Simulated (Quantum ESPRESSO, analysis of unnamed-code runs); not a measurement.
Records of electronic-structure calculations.

### BP (F-43m):V_B-H3 (0), modes by finite differences (Quantum ESPRESSO)

The cell holds 56 atoms: 26 B, 27 P and 3 H. Its edges and angles: a = 9.532 Å, b = 9.532 Å, c = 9.532 Å, α = 60.0°, β = 60.0°, γ = 60.0°. It derives from BP. Nearest the centre at fractional (0.333, 0.667, 0.667): H55 at 0.86 Å, H54 at 0.86 Å, H56 at 0.86 Å, P18 at 2.15 Å, P34 at 2.15 Å, P30 at 2.15 Å, P35 at 2.53 Å, B17 at 3.15 Å.

| Property | Result |
| --- | --- |
| method | Quantum ESPRESSO plane-wave DFT, LDA, GBRV 1.5 LDA potentials; relaxation of all atoms of a defect supercell at fixed charge in a uniform background (and 2 further levels or steps) |
| program | Quantum ESPRESSO 7.5 and analysis of the unnamed code runs 0.2.0 |
| settings of one run | cutoff 612.256 eV, 116 bands, valence H: 1.0, B: 3.0, P: 5.0 e, potential kinds H: us, B: us, P: us, LDA form PZ81 |
| cost | 37 runs, 29 min in all on 4 MPI ranks of Arm Neoverse N1, shared host (the runs of this entry) |
| notes | Limits: harmonic modes at zero temperature, one cell at the zone centre, and LDA’s own bond lengths, which move frequencies by a few per cent; hydrogen in a bridge or a short hydrogen bond is strongly anharmonic, and modes on the outer displaced atoms depend on the cut. |
| atoms displaced | 6 |
| highest modes | 2670, 2593, 2588, 831 cm⁻¹ |
| highest mode lies on | 3 H atoms, share 0.98 |

The highest mode lies at 2670 cm⁻¹, with a share of 0.98 on 3 H atoms. In the relaxed cell the nearest neighbours of H55 are P30 at 1.38 Å, H54 at 1.49 Å and H56 at 1.49 Å.

[Hosts, paths, dates, database ids (printed as entryN), source tags and the programs' standing remarks are cut or masked in the printed files.]
